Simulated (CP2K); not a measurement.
## Core excitations of glyoxal

Aim: the absorption lines of gas-phase glyoxal (O K and C K edges), atom by atom, and how they depend on functional, basis and the core-level correction.

Program: CP2K 2026.2. Level of theory: linear-response TDDFT with core-valence separation, all-electron GAPW. Results are calculated unless marked as measured.

## Step 1: The structure

Bond lengths: O1–C2 1.220 Å, C2–C3 1.499 Å, C3–O4 1.220 Å, C2–H5 1.101 Å, C3–H6 1.101 Å. Angles: O1–C2–C3 120.0°, O1–C2–H5 125.1°, C3–C2–H5 114.9°, C2–C3–O4 120.0°, C2–C3–H6 114.9°, O4–C3–H6 125.1°.

## Step 2: Geometry

The start structure is a rough guess, built from the bonding pattern.

Contents of run.inp:

```
&GLOBAL
  PROJECT mol
  RUN_TYPE GEO_OPT
  PRINT_LEVEL LOW
  PREFERRED_DIAG_LIBRARY SCALAPACK
&END GLOBAL
&MOTION
  &GEO_OPT
    OPTIMIZER BFGS
    MAX_ITER 60
    MAX_FORCE 6.0E-4
    MAX_DR 6.0E-3
    RMS_DR 3.0E-3
  &END GEO_OPT
&END MOTION
&FORCE_EVAL
  &DFT
    BASIS_SET_FILE_NAME BASIS_MOLOPT_UZH
    POTENTIAL_FILE_NAME POTENTIAL_UZH
    CHARGE 0
    &MGRID
      CUTOFF 320
      REL_CUTOFF 40
    &END MGRID
    &SCF
      EPS_SCF 1.0E-6
      MAX_SCF 60
    &END SCF
    &XC
      &XC_FUNCTIONAL PBE
      &END XC_FUNCTIONAL
    &END XC
  &END DFT
  &SUBSYS
    &CELL
      ABC 10 10 10
      PERIODIC XYZ
    &END CELL
    &TOPOLOGY
      &CENTER_COORDINATES
      &END CENTER_COORDINATES
    &END TOPOLOGY
    &COORD
      O     1.327900   -0.288600   -1.057100
      C     0.737900   -0.131800   -0.000600
      C    -0.737900    0.131800    0.000600
      O    -1.327900    0.288600    1.057100
      H     1.204100   -0.166700    0.995900
      H    -1.204100    0.166700   -0.995900
    &END COORD
    &KIND O
      BASIS_SET TZV2P-MOLOPT-PBE-GTH-q6
      POTENTIAL GTH-PBE-q6
    &END KIND
    &KIND C
      BASIS_SET TZV2P-MOLOPT-PBE-GTH-q4
      POTENTIAL GTH-PBE-q4
    &END KIND
    &KIND H
      BASIS_SET TZV2P-MOLOPT-PBE-GTH-q1
      POTENTIAL GTH-PBE-q1
    &END KIND
  &END SUBSYS
&END FORCE_EVAL
```

Launch:

```bash
$ OMP_NUM_THREADS=2 cp2k.psmp -i run.inp -o run.out
```

Numbers of over 12 decimals in the logs are rounded to 6 here.

What it wrote:

```text
 [... set-up and first SCF ...]
    13 DIIS/Diag.  0.46E-06    0.3     0.00000020       -44.5617762157 -1.82E-11
  *** SCF run converged in    13 steps ***
  Electronic density on regular grids:        -22.0000001234       -0.0000001234
  Core density on regular grids:               21.9999999990       -0.0000000010
  Total charge density on r-space grids:       -0.0000001244
  Total charge density g-space grids:          -0.0000001244
  Overlap energy of the core charge distribution:               1.19858e-06
[...]
Total charge density on r-space grids:        0.0000002430
  Total charge density g-space grids:           0.0000002430
  Overlap energy of the core charge distribution:               1.0564e-06
  Self energy of the core charge distribution:               -112.559375
  Core Hamiltonian energy:                                     32.793851
  Hartree energy:                                              46.275892
  Exchange-correlation energy:                                -11.073792
  Total energy:                                               -44.563422
 ENERGY| Total FORCE_EVAL ( QS ) energy [hartree]            -44.563422
```

The job ended after 3 min (2 threads of Arm Neoverse V2, shared host; peak memory 0.6 GiB).

The optimisation converged. Bond lengths (Å): O1–C2 1.219, C2–C3 1.527, C3–O4 1.219, C–H 1.115.

## Step 3: O K edge, PBEh(45%), aug-cc-pVTZ

One atom of each bonding pattern is excited: O1 (bonded to C), counted 2 times.

Contents of run.inp:

```
&GLOBAL
  PROJECT mol
  RUN_TYPE ENERGY
  PRINT_LEVEL LOW
  PREFERRED_DIAG_LIBRARY SCALAPACK
&END GLOBAL
&FORCE_EVAL
  &DFT
    BASIS_SET_FILE_NAME EMSL_BASIS_SETS
    POTENTIAL_FILE_NAME POTENTIAL
    AUTO_BASIS RI_XAS MEDIUM
    CHARGE 0
    &MGRID
      CUTOFF 300
      REL_CUTOFF 50
      NGRIDS 5
    &END MGRID
    &QS
      METHOD GAPW
    &END QS
    &POISSON
      PERIODIC NONE
      PSOLVER WAVELET
    &END POISSON
    &SCF
      SCF_GUESS ATOMIC
      EPS_SCF 1.0E-07
      MAX_SCF 60
    &END SCF
    &XC
      &XC_FUNCTIONAL
        &HYB_GGA_XC_PBEH
          _BETA 0.45
        &END HYB_GGA_XC_PBEH
      &END XC_FUNCTIONAL
      &HF
        FRACTION 0.45
        &MEMORY
          MAX_MEMORY 3000
        &END MEMORY
      &END HF
    &END XC
    &XAS_TDP
      &DONOR_STATES
        DEFINE_EXCITED BY_INDEX
        ATOM_LIST 1
        STATE_TYPES 1s
        N_SEARCH 4
        LOCALIZE
      &END DONOR_STATES
      TAMM_DANCOFF T
      N_EXCITED 30
      GRID O 150 200
      &KERNEL
        RI_REGION 3
        &XC_FUNCTIONAL
          &HYB_GGA_XC_PBEH
            _BETA 0.45
          &END HYB_GGA_XC_PBEH
        &END XC_FUNCTIONAL
        &EXACT_EXCHANGE
          FRACTION 0.45
        &END EXACT_EXCHANGE
      &END KERNEL
    &END XAS_TDP
    &LOCALIZE
    &END LOCALIZE
  &END DFT
  &SUBSYS
    &CELL
      ABC 11 11 11
      PERIODIC NONE
    &END CELL
    &TOPOLOGY
      &CENTER_COORDINATES
      &END CENTER_COORDINATES
    &END TOPOLOGY
    &COORD
      O     1.388758   -0.277870   -1.018660
      C     0.752215   -0.128598    0.010288
      C    -0.752396    0.128598   -0.010348
      O    -1.388505    0.277881    1.018848
      H     1.213647   -0.166743    1.024403
      H    -1.213719    0.166732   -1.024530
    &END COORD
    &KIND O
      BASIS_SET aug-cc-pVTZ
      POTENTIAL ALL
    &END KIND
    &KIND C
      BASIS_SET aug-cc-pVTZ
      POTENTIAL ALL
    &END KIND
    &KIND H
      BASIS_SET aug-cc-pVTZ
      POTENTIAL ALL
    &END KIND
  &END SUBSYS
&END FORCE_EVAL
```

What it wrote:

```text
[banner, memory and clock lines left out]
 [... set-up lines ...]
 [... banner ...]
 TOTAL NUMBERS AND MAXIMUM NUMBERS
  Total number of            - Atomic kinds:                                   3
                             - Atoms:                                          6
                             - Shell sets:                                    70
                             - Shells:                                        74
                             - Primitive Cartesian functions:                110
                             - Cartesian basis functions:                    270
                             - Spherical basis functions:                    230
  Maximum angular momentum of the orbital basis functions:                     3
 SCF PARAMETERS         Density guess:                                    ATOMIC
                        max_scf:                                              60
                        max_scf_history:                                       0
                        max_diis:                                              4
                        eps_scf:                                        1.00E-07
                        eps_scf_history:                                0.00E+00
                        eps_diis:                                       1.00E-01
                        eps_eigval:                                     1.00E-05
                        level_shift [a.u.]:                             0.000000
                        Mixing method:                           DIRECT_P_MIXING
                        No outer SCF
 Extrapolation method: initial_guess
 Number of electrons:                                                         30
 Number of occupied orbitals:                                                 15
 Number of molecular orbitals:                                                15
 Number of orbital functions:                                                230
 Number of independent orbital functions:                                    230
 SCF WAVEFUNCTION OPTIMIZATION
  Step     Update method      Time    Convergence         Total energy    Change
     1 P_Mix/Diag. 0.40E+00   16.6     0.18587371      -228.3044409305 -2.28E+02
     2 P_Mix/Diag. 0.40E+00    2.3     0.10987644      -227.9245381121  3.80E-01
     3 P_Mix/Diag. 0.40E+00    2.3     0.07762754      -227.7722717879  1.52E-01
     4 DIIS/Diag.  0.12E-01    2.3     0.05000643      -227.7082535521  6.40E-02
     5 DIIS/Diag.  0.21E-01    2.3     0.01616626      -227.6517201608  5.65E-02
     6 DIIS/Diag.  0.44E-01    2.3     0.01634222      -227.6480614287  3.66E-03
     7 DIIS/Diag.  0.22E-01    2.3     0.01411550      -227.6517543676 -3.69E-03
     8 DIIS/Diag.  0.15E-02    2.3     0.00096839      -227.6528604764 -1.11E-03
     9 DIIS/Diag.  0.83E-03    2.3     0.00009459      -227.6528644603 -3.98E-06
    10 DIIS/Diag.  0.14E-03    2.3     0.00002346      -227.6528648128 -3.53E-07
    11 DIIS/Diag.  0.30E-04    2.3     0.00000473      -227.6528648283 -1.54E-08
    12 DIIS/Diag.  0.28E-05    2.3     0.00000129      -227.6528648290 -7.07E-10
    13 DIIS/Diag.  0.55E-06    2.3     0.00000012      -227.6528648290 -2.57E-11
    14 DIIS/Diag.  0.16E-06    2.3     0.00000003      -227.6528648290 -6.25E-13
  *** SCF run converged in    14 steps ***
  Electronic density on regular grids:        -22.3534473209        7.6465526791
  Core density on regular grids:               30.0000000000       -0.0000000000
  Hard and soft densities (Lebedev):         -164.5450903988     -156.8985384379
  Total Rho_soft + Rho1_hard - Rho1_soft      -29.9999992817
  Total charge density (r-space):               0.0000007183
  Total Rho_soft + Rho0_soft (g-space):         0.0000005578
  Overlap energy of the core charge distribution:               3.99402e-06
  Self energy of the core charge distribution:               -206.866682
  Core Hamiltonian energy:                                    -26.863882
  Hartree energy:                                              65.744286
  Exchange-correlation energy:                                 -6.582026
  Hartree-Fock Exchange energy:                               -12.336624
  GAPW| Exc from hard and soft atomic rho1:                    -9.485835
  GAPW| local Eh = 1 center integrals:                        -31.262106
  Total energy:                                              -227.652865
  !===========================================================================!
  !                              XAS TDP                                      !
  !    Starting TDDFPT driven X-rays absorption spectroscopy calculations     !
  !===========================================================================!
  # Create and initialize the XAS_TDP environment
 LOCALIZE| The spread relative to a set of orbitals is computed
 LOCALIZE| Orbitals to be localized: Those with index between          1 and        4
 LOCALIZE| Spread defined by the Berry phase operator
 LOCALIZE| Optimal unitary transformation generated by Jacobi algorithm
  XAS_TDP| Reference calculation: Restricted Closed-Shell Kohn-Sham
  XAS_TDP| Tamm-Dancoff Approximation (TDA): On
  XAS_TDP| Transition Dipole Representation: VELOCITY
  XAS_TDP| EPS_PGF_XAS: 1.0E-05 (= EPS_PGF_ORB)
  XAS_TDP| EPS_FILTER: 1.0E-10
  XAS_TDP| Radial Grid(s) Info: Kind,  na,  nr
                                   O, 150, 200
  XAS_TDP| RI Region's Radius:  3.00 Ang
  XAS_TDP| XC Kernel Functional(s) used for the kernel:
 [... set-up lines ...]
  XAS_TDP| Exact Exchange Kernel: Yes
  EXACT_EXCHANGE| Scale: 0.450
  EXACT_EXCHANGE| Potential : Coulomb
  EXACT_EXCHANGE| EPS_SCREENING: 1.0E-08
  XAS_TDP| Overlap matrix occupation:  1.00
  # Localizing core orbitals for better identification
    Spread Functional     sum_in -w_i ln(|z_in|^2)    sum_in w_i(1-|z_in|^2)
                          sum_in w_i(1-|z_in|^2)/n
    Initial Spread (Berry) :                 4.6550491999        4.2738577648
                                             1.0684644412
    Localization by iterative Jacobi rotation
    Localization  for spin   1 converged in      2 iterations
    Spread Functional     sum_in -w_i ln(|z_in|^2)    sum_in w_i(1-|z_in|^2)
                          sum_in w_i(1-|z_in|^2)/n
    Total Spread (Berry) :                   0.3041787846        0.3037960359
                                             0.0759490090
  # Diagonalize localized MOs wrt the KS matrix in the subspace of each excited
    atom for better donor state identification.
  # Assign the relevant subset of the    4  lowest energy MOs to excited atoms
                    Associated    Associated        Distance to   MO spread (Ang^2)
  Spin  MO index    atom index     atom kind    MO center (Ang)   -w_i ln(|z_ij|^2)
     1         2             1             O          1.553E-04           1.499E-02
  # Integrating the xc kernel on the atomic grids ...
      Excited atom, natoms in RI_REGION:
                 1                    5
  # Computing the RI 3-center Coulomb integrals ...
  # Computing the RI 3-center Exchange integrals for batch    1(/   1) of 1 atoms of kind: O
  # Start of calculations for donor state of type 1s for atom   1 of kind O
    The following localized MO(s) have been associated with the donor state(s)
    based on the overlap with the components of a minimal STO basis:
                                             Spin   MO index     overlap(sum)
                                                1          2          1.00052
    The next best overlap for spin 1 is 0.00000 for MO with index    1
    Mulliken population analysis retricted to the associated MO(s) yields:
                                                  Spin  MO index     charge
                                                     1         2      1.001
    Calculations done:
    First singlet XAS excitation energy (eV):                525.309137
  !===========================================================================!
  !     End of TDDFPT driven X-rays absorption spectroscopy calculations      !
  !===========================================================================!
 ENERGY| Total FORCE_EVAL ( QS ) energy [hartree]           -227.652865
```

Elapsed: 52 s, on 2 threads; peak memory 2.8 GiB.

230 basis functions. The leading line of an atom is its first one with 35 % of the strongest within 2.5 eV of its lowest line over the strength cut. The first lines with a strength over 0.0015, states within 0.01 eV together:

```
                     atom  energy (eV)  states  strength, one atom
O1 (bonded to C), 2 alike       525.31       1              0.0486
                                531.70       1              0.0024
                                533.27       1              0.0017
                                534.39       1              0.0057
                                534.80       1              0.0033
                                535.26       1              0.0059
                                535.65       1              0.0057
```

On this uncorrected scale the thresholds (GW2X ionisation energy less its shift, from the run below) lie at O1 534.0 eV; lines above them are discretised continuum.

Broadened with Gaussians of full width 0.5 eV, alike atoms added (oscillator strength per eV; rows of zeros left out):

```
E (eV)    sum
524.75  0.006
525.00  0.064
525.25  0.175
525.50  0.122
525.75  0.021
526.00  0.001
531.25  0.001
531.50  0.006
531.75  0.009
532.00  0.004
532.25  0.002
532.50  0.002
532.75  0.002
533.00  0.004
533.25  0.008
533.50  0.006
533.75  0.003
534.00  0.007
534.25  0.021
534.50  0.025
534.75  0.022
535.00  0.023
535.25  0.031
535.50  0.039
535.75  0.034
536.00  0.010
536.25  0.004
536.50  0.011
536.75  0.013
537.00  0.011
537.25  0.009
537.50  0.015
537.75  0.053
538.00  0.062
538.25  0.038
538.50  0.040
538.75  0.020
539.00  0.007
539.25  0.009
```

## Step 4: GW2X correction, O K edge

Changed: GW2X switched on. The orbitals of the earlier run with this functional and basis are copied in, so most of the SCF is skipped.

Changes to run.inp since step 3:

```diff
@@ -25,3 +25,3 @@
     &SCF
-      SCF_GUESS ATOMIC
+      SCF_GUESS RESTART
       EPS_SCF 1.0E-07
@@ -64,2 +64,4 @@
       &END KERNEL
+      &GW2X
+      &END GW2X
     &END XAS_TDP
```

What it wrote:

```text
 [... SCF ...]
 Total energy:                                              -227.652865
 [...]
  # Start of calculations for donor state of type 1s for atom   1 of kind O
    The following localized MO(s) have been associated with the donor state(s)
    based on the overlap with the components of a minimal STO basis:
                                             Spin   MO index     overlap(sum)
                                                1          2          1.00052
    The next best overlap for spin 1 is 0.00000 for MO with index    1
    Mulliken population analysis retricted to the associated MO(s) yields:
                                                  Spin  MO index     charge
                                                     1         2      1.001
    - GW2X correction for donor MO with spin  1 and MO index    2:
                             iteration                convergence (eV)
                                     1                       17.130816
                                     2                        5.908724
                                     3                        0.243150
                                     4                        0.000275
      Final GW2X shift for this donor MO (eV):   3.225888
    Calculations done:
    First singlet XAS excitation energy (eV):                528.535021
    Ionization potentials for XPS (GW2X):                    537.261804
  !===========================================================================!
  !     End of TDDFPT driven X-rays absorption spectroscopy calculations      !
  !===========================================================================!
 ENERGY| Total FORCE_EVAL ( QS ) energy [hartree]           -226.663100
```

Run time: 25 s. Hardware: 2 threads; peak memory 3 GiB; 45 s of CPU time.

The closing ENERGY line (-226.663 Ha) differs from the SCF total energy (-227.653 Ha); it is printed after the GW2X step and isn't used here.

Against PBEh(45%) in aug-cc-pVTZ, the leading line moves by +3.22 eV, to 528.53 eV.

| atom | GW2X shift (eV) | core ionisation energy (eV) | leading line (eV) | term value (eV) |
| --- | --- | --- | --- | --- |
| O1 | 3.23 | 537.26 | 528.53 | 8.73 |

## Step 5: C K edge, PBEh(45%), aug-cc-pVTZ

One atom of each bonding pattern is excited: C2 (bonded to C, O and H), counted 2 times.

Changes to run.inp since step 4:

```diff
@@ -45,3 +45,3 @@
         DEFINE_EXCITED BY_INDEX
-        ATOM_LIST 1
+        ATOM_LIST 2
         STATE_TYPES 1s
@@ -52,3 +52,3 @@
       N_EXCITED 30
-      GRID O 150 200
+      GRID C 150 200
       &KERNEL
@@ -64,4 +64,2 @@
       &END KERNEL
-      &GW2X
-      &END GW2X
     &END XAS_TDP
```

What it wrote:

```text
 [... SCF ...]
 Total energy:                                              -227.652865
 [...]
  # Start of calculations for donor state of type 1s for atom   2 of kind C
    The following localized MO(s) have been associated with the donor state(s)
    based on the overlap with the components of a minimal STO basis:
                                             Spin   MO index     overlap(sum)
                                                1          4          1.00860
    The next best overlap for spin 1 is 0.00000 for MO with index    1
    Mulliken population analysis retricted to the associated MO(s) yields:
                                                  Spin  MO index     charge
                                                     1         4      1.010
    Calculations done:
    First singlet XAS excitation energy (eV):                280.664781
  !===========================================================================!
  !     End of TDDFPT driven X-rays absorption spectroscopy calculations      !
  !===========================================================================!
 ENERGY| Total FORCE_EVAL ( QS ) energy [hartree]           -227.652865
```

Run time: 23 s. Hardware: 2 threads; peak memory 2.8 GiB.

230 basis functions. The leading line of an atom is its first one with 35 % of the strongest within 2.5 eV of its lowest line over the strength cut. The first lines with a strength over 0.0015, states within 0.01 eV together:

| atom | energy (eV) | states | strength, one atom |
| --- | --- | --- | --- |
| C2 (bonded to C, O and H), 2 alike | 280.67 | 1 | 0.0574 |
|  | 285.50 | 1 | 0.0173 |
|  | 286.98 | 1 | 0.0178 |
|  | 288.28 | 1 | 0.0049 |
|  | 288.44 | 1 | 0.0036 |
|  | 288.88 | 1 | 0.0101 |
|  | 289.48 | 1 | 0.0066 |

On this uncorrected scale the thresholds (GW2X ionisation energy less its shift, from the run below) lie at C2 289.3 eV; lines above them are discretised continuum.

Broadened with Gaussians of full width 0.5 eV, alike atoms added (oscillator strength per eV; rows of zeros left out):

```
E (eV)    sum
280.00  0.002
280.25  0.033
280.50  0.159
280.75  0.198
281.00  0.063
281.25  0.005
285.00  0.004
285.25  0.032
285.50  0.065
285.75  0.033
286.00  0.004
286.50  0.005
286.75  0.038
287.00  0.066
287.25  0.029
287.50  0.004
287.75  0.002
288.00  0.010
288.25  0.028
288.50  0.031
288.75  0.037
289.00  0.035
289.25  0.024
289.50  0.039
289.75  0.057
290.00  0.062
290.25  0.052
290.50  0.031
290.75  0.024
291.00  0.042
291.25  0.032
291.50  0.010
291.75  0.014
292.00  0.041
292.25  0.045
292.50  0.021
292.75  0.024
293.00  0.053
293.25  0.038
293.50  0.010
293.75  0.007
294.00  0.010
294.25  0.016
294.50  0.042
```

(Part 1 of 2 ends here.)

[Banner, clock and machine lines of the logs are left out without a mark of their own.]

[Logs are printed without paths, hosts, clocks, repeated set-up lines and the standing remarks that a program may print on its own settings, such as how far it seeks lower states.]

[Hosts, paths, dates, database ids (printed as entryN), source tags and the programs' standing remarks are cut or masked in the printed files.]
